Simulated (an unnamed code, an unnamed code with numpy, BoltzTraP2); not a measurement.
# CsCuBr2 (invented, CuAu-ordered zincblende type): band edges, effective masses and transport, part 4 of 4

How do electrons and holes move in CsCuBr2 (invented, CuAu-ordered zincblende type)? Find the band edges, their curvature and the transport coefficients against doping.

unnamed code; DFT PBE, scalar-relativistic, plane waves, PAW.

So far, gap on the ground-state mesh (eV): step 2 (a first look on a coarse mesh) 1.11; step 3 (relaxing cell and atoms) 0.986; step 4 (relaxing cell and atoms, k-mesh 6×6×4, smearing width 0.02 eV) 1.02; step 8 (k-mesh 6×6×4, smearing width 0.01 eV, other band count) 1.02. Also electron density-of-states mass at 300 K (m_e): step 9 (Boltzmann transport at constant relaxation time) 0.369.

### Step 10. BoltzTraP2

A public code on the same bands checks the own sums.

This step: DFT PBE, scalar-relativistic, plane waves, PAW; rigid bands, constant relaxation time (BoltzTraP2 26.3.1).

On the command line:

```
btp2 -vv -n 2 interpolate -m 8 -e -0.1 -E 0.1 boltztrap.boltztrap
btp2 -vv -n 2 integrate interpolation.bt2 300:1000:300
```

Numbers of over 12 decimals in the logs are rounded to 6 here.

Output:

```text
[... loader messages cut ...]
INFO    │ successfully loaded a VASP calculation
INFO    │ Fermi energy: 0.157338
INFO    │ Number of independent second-order linear response tensors: 2
INFO    │ Nvalence (before BANDANA) = 42.0
INFO    │ BANDANA output
INFO    │ 15 0.048381 0.071037 True
INFO    │ 16 0.101716 0.107261 True
INFO    │ 17 0.103161 0.111152 True
INFO    │ 18 0.103161 0.130564 True
INFO    │ 19 0.117667 0.131113 True
INFO    │ 20 0.122562 0.138522 True
INFO    │ 21 0.176150 0.261425 True
INFO    │ 22 0.226277 0.299507 True
INFO    │ Nvalence (after BANDANA chops off low and high lying bands) = 12.0
INFO    │ there are 140 irreducible k points in the input
INFO    │ 1120 irreducible k points have been requested
INFO    │ 16 unique rotations
INFO    │ 17920 total k points in the sphere
INFO    │ 1355 irreducible k points have been generated
INFO    │ the interpolation took 0.0969 s
INFO    │ about to save the results to <dir>
INFO    │ saving the results took 0.0499 s
INFO    │ successfully loaded a BT2 calculation
INFO    │ Fermi energy: 0.157338
INFO    │ sucessfully loaded interpolation.bt2
INFO    │ rebuilding the bands took 0.246 s
INFO    │ computing the DOS took 0.149 s
INFO    │ smoothing the DOS took 0.00054 s
INFO    │ Temperatures: [300. 600. 900.]
INFO    │ Fermi level from DFT: 0.157338
INFO    │ Refined Fermi level: 0.157505
INFO    │ Intrinsic chemical potential for each T: [0.15750451 0.15750451 0.15750451]
INFO    │ Chemical potentials: [0.07469399 0.07516855 0.07564311 0.07611767 0.07659223 0.07706679
INFO    │  ...
INFO    │ computing the FD moments took 0.0957 s
INFO    │ trace output file: interpolation.trace
INFO    │ conductivity/seebeck output file: interpolation.condtens
INFO    │ Hall coefficient output file: interpolation.halltens
INFO    │ JSON output file: interpolation.btj
```

Run time: 3.6 s. Hardware: 2 threads of Arm Neoverse V2, shared host; peak memory 0.59 GiB; 3.9 s of CPU time.

Resolved: 1.6 or more steps of the interpolation mesh to the thermal or Fermi wavevector, and some 400 points in the thermal shell; interpolated between the rows of .condtens and .halltens to the stated doping; y agrees with x. Transport, by row:

```csv
T (K),"doping (cm^-3, + holes)",mu - E_VBM (eV),S x (uV/K),S z (uV/K),sigma/tau x (1/(Ω m s)),sigma/tau z (1/(Ω m s)),kappa_e/tau x (W/(m K s)),kappa_e/tau z (W/(m K s)),"R_H xyz, B along z (cm³/C)",resolved by the mesh
300,-1.00e21,1.8,-15.2,-16.3,5.23e19,3.82e19,3.98e14,3.00e14,-0.00592,yes
300,-3.00e20,1.419,-22,-22.7,2.00e19,1.44e19,1.49e14,1.09e14,-0.0205,no
300,-1.00e20,1.225,-56.5,-51,7.30e18,5.38e18,5.34e13,4.02e13,-0.0642,no
300,-3.00e19,1.112,-108,-109.8,2.45e18,1.82e18,1.50e13,1.10e13,-0.205,no
300,-1.00e19,1.055,-179.6,-178.8,8.16e17,6.08e17,4.97e12,3.69e12,-0.633,no
300,-1.00e18,0.982,-360.7,-368.5,8.47e16,6.11e16,4.89e11,3.31e11,-6.18,no
300,1.00e18,0.18,775.5,769.4,8.40e15,1.21e15,2.58e10,3.80e9,4.34,yes
300,1.00e19,0.1204,577.1,571.1,8.40e16,1.21e16,2.59e11,3.80e10,0.433,yes
300,3.00e19,0.0919,482.5,476.6,2.51e17,3.62e16,7.77e11,1.14e11,0.144,yes
300,1.00e20,0.0602,378.9,373.4,8.32e17,1.20e17,2.58e12,3.75e11,0.0429,yes
300,3.00e20,0.0302,284.7,280.4,2.45e18,3.49e17,7.68e12,1.10e12,0.014,yes
300,1.00e21,-0.0063,181.8,180.7,7.64e18,1.07e18,2.50e13,3.34e12,0.0038,yes
600,-1.00e21,1.796,-27.1,-26.9,5.29e19,3.90e19,7.66e14,5.46e14,-0.00581,yes
600,-3.00e20,1.413,-53.5,-51.6,2.00e19,1.45e19,2.76e14,2.02e14,-0.0204,yes
600,-1.00e20,1.214,-99.3,-98.2,7.34e18,5.42e18,9.57e13,7.07e13,-0.0626,yes
600,-3.00e19,1.087,-175.2,-174.8,2.34e18,1.74e18,2.73e13,2.00e13,-0.208,no
600,-1.00e19,1.01,-260.9,-261.1,7.93e17,5.88e17,8.88e12,6.49e12,-0.625,yes
600,-1.00e18,0.8814,-454.5,-455.5,8.01e16,5.92e16,8.80e11,6.38e11,-6.25,yes
600,1.00e18,0.4082,819.6,791,5.88e15,7.97e14,5.50e10,1.82e10,1.33,yes
600,1.00e19,0.2891,624.2,608.7,5.87e16,7.90e15,3.38e11,2.77e10,0.146,yes
600,3.00e19,0.2321,529.5,514,1.76e17,2.37e16,1.01e12,7.95e10,0.0479,yes
600,1.00e20,0.1693,425.7,410.1,5.84e17,7.85e16,3.37e12,2.63e11,0.0137,yes
600,3.00e20,0.111,330.8,314.7,1.73e18,2.32e17,1.02e13,7.85e11,0.00395,yes
600,1.00e21,0.0432,226.2,208.4,5.51e18,7.31e17,3.45e13,2.57e12,4.61e-4,yes
900,-1.00e21,1.788,-40.6,-36.5,5.24e19,3.82e19,1.11e15,7.43e14,-0.0058,yes
900,-3.00e20,1.401,-78.9,-77.7,1.96e19,1.42e19,3.87e14,2.83e14,-0.0204,yes
900,-1.00e20,1.192,-138.1,-136.7,7.16e18,5.27e18,1.32e14,9.62e13,-0.0623,yes
900,-3.00e19,1.046,-224.3,-223.2,2.25e18,1.66e18,3.87e13,2.82e13,-0.208,yes
900,-1.00e19,0.9453,-313.1,-312.5,7.62e17,5.64e17,1.29e13,9.30e12,-0.624,yes
900,-1.00e18,0.7731,-478.6,-490.9,9.24e16,6.78e16,3.38e12,1.32e12,-5.13,yes
900,1.00e18,0.6315,-229.9,-560.7,2.08e16,1.17e16,8.61e12,1.45e12,-16.5,yes
900,1.00e19,0.4666,599.7,355.9,5.07e16,7.25e15,3.91e12,2.10e12,-0.382,yes
900,3.00e19,0.3814,552,492.8,1.47e17,1.81e16,2.57e12,8.99e11,-0.0311,yes
900,1.00e20,0.2874,453.7,420.9,4.86e17,5.88e16,5.00e12,5.04e11,-0.00627,yes
900,3.00e20,0.2005,359.4,328.3,1.44e18,1.74e17,1.41e13,8.42e11,-0.00249,yes
900,1.00e21,0.1008,255.3,222,4.67e18,5.51e17,4.77e13,2.58e12,-0.00128,yes
```

Where its mesh resolves the carriers it lies within 4 µV/K of the own sums, in the mean over directions.

### Step 11. Transport again, with the gap or the interpolation changed

Another number of star functions tests whether the interpolation has settled.

This step: DFT PBE, scalar-relativistic, plane waves, PAW (unnamed code with numpy post-processing).

This step gave:

```yaml
electron_density_of_states_mass_at_300_k: 0.371 m_e, all valleys; rough where light
```

Mean of the diagonal. Table of Seebeck coefficient by n-type doping:

```csv
n-type doping (cm^-3),300 K (μV/K),600 K (μV/K),900 K (μV/K)
1.0e17,-,-651,-509
1.0e18,-,-455,-482
3.0e18,-,-361,-411
1.0e19,-,-261,-313
3.0e19,-,-,-224
1.0e20,-,-98.2,-137
3.0e20,-25.2,-53.1,-78.6
1.0e21,-11.2,-26.7,-39.1
```

Mean of the diagonal. Table of Seebeck coefficient by p-type doping:

```csv
p-type doping (cm^-3),300 K (μV/K),600 K (μV/K),900 K (μV/K)
1.0e17,973,534,-502
1.0e18,774,810,-343
3.0e18,680,722,125
1.0e19,576,619,519
3.0e19,482,525,532
1.0e20,378,421,443
3.0e20,284,326,349
1.0e21,182,220,244
```

The hot, lightly doped rows show conduction by both carriers. Its onset is set by the gap, which a semilocal level does not get right.

Settings: bands on 12×12×8 points, 215 star functions (1 a point), sums on 42×42×28; no shift of the gap.

For p-type 1e18 cm⁻³ at 900 K the Seebeck coefficient goes from -344 to -343 µV/K.

### Step 12. Summary of results

```json
{"gap": "1.024 eV, indirect", "valence-band maximum": "Γ–M at 0.34", "conduction-band minimum": "Γ", "electron masses (mₑ)": "0.319, 0.319, 0.446", "hole masses (mₑ)": "1.82, 3.39, 8.33", "hole valleys": "4", "Seebeck coefficient at 300 K, n-type 1e19 cm⁻³ (x, y, z)": "-177, -177, -180 µV/K", "Seebeck coefficient at 300 K, p-type 1e19 cm⁻³ (x, y, z)": "578, 578, 572 µV/K"}
```

In words: CsCuBr2 (invented, CuAu-ordered zincblende type) has an indirect gap of 1.02 eV at this level, from Γ–M at 0.34 to Γ, with conductivity masses of 0.35 mₑ (from the curvature) for electrons and 3.1 mₑ for holes. At 1e20 cm⁻³ and 300 K the power factor over τ is larger for holes, by a factor of 4.7; equal relaxation times are assumed, which favours heavy bands. At low doping and high temperature, carriers excited across this gap cut the Seebeck coefficient and raise the Lorenz number. BoltzTraP2 and the finer own interpolation differ by 0 µV/K in the median over 30 shared points, 3 at most. Between 1e17 and 1e18 cm⁻³ the Seebeck coefficient of holes falls by 198 µV/K, the (k/e) ln 10 = 198 µV/K a decade of a non-degenerate gas. At 300 K and 1e18 cm⁻³ the holes give a Lorenz number of 1.02e-8 V²/K², against 1.86e-8 for one parabolic band: bands that are flat along one direction or narrow against kT pull it down (1.49e-8 in two dimensions). Holes this heavy tend to trap themselves as small polarons, for which band transport fails. Semilocal functionals usually give gaps that are too small, and light masses that are too light along with them. Spin–orbit coupling is left out, which can shift and split bands of the heavier elements. The structure was built on a prototype and is not known to exist; its stability against other structures was not tested.

[Launcher and loader lines and one remark on files are left out of these logs.]

[Logs are printed without paths, hosts, clocks, repeated set-up lines and the standing remarks that a program may print on its own settings, such as how far it seeks lower states.]

[Hosts, paths, dates, database ids (printed as entryN), source tags and the programs' standing remarks are cut or masked in the printed files.]
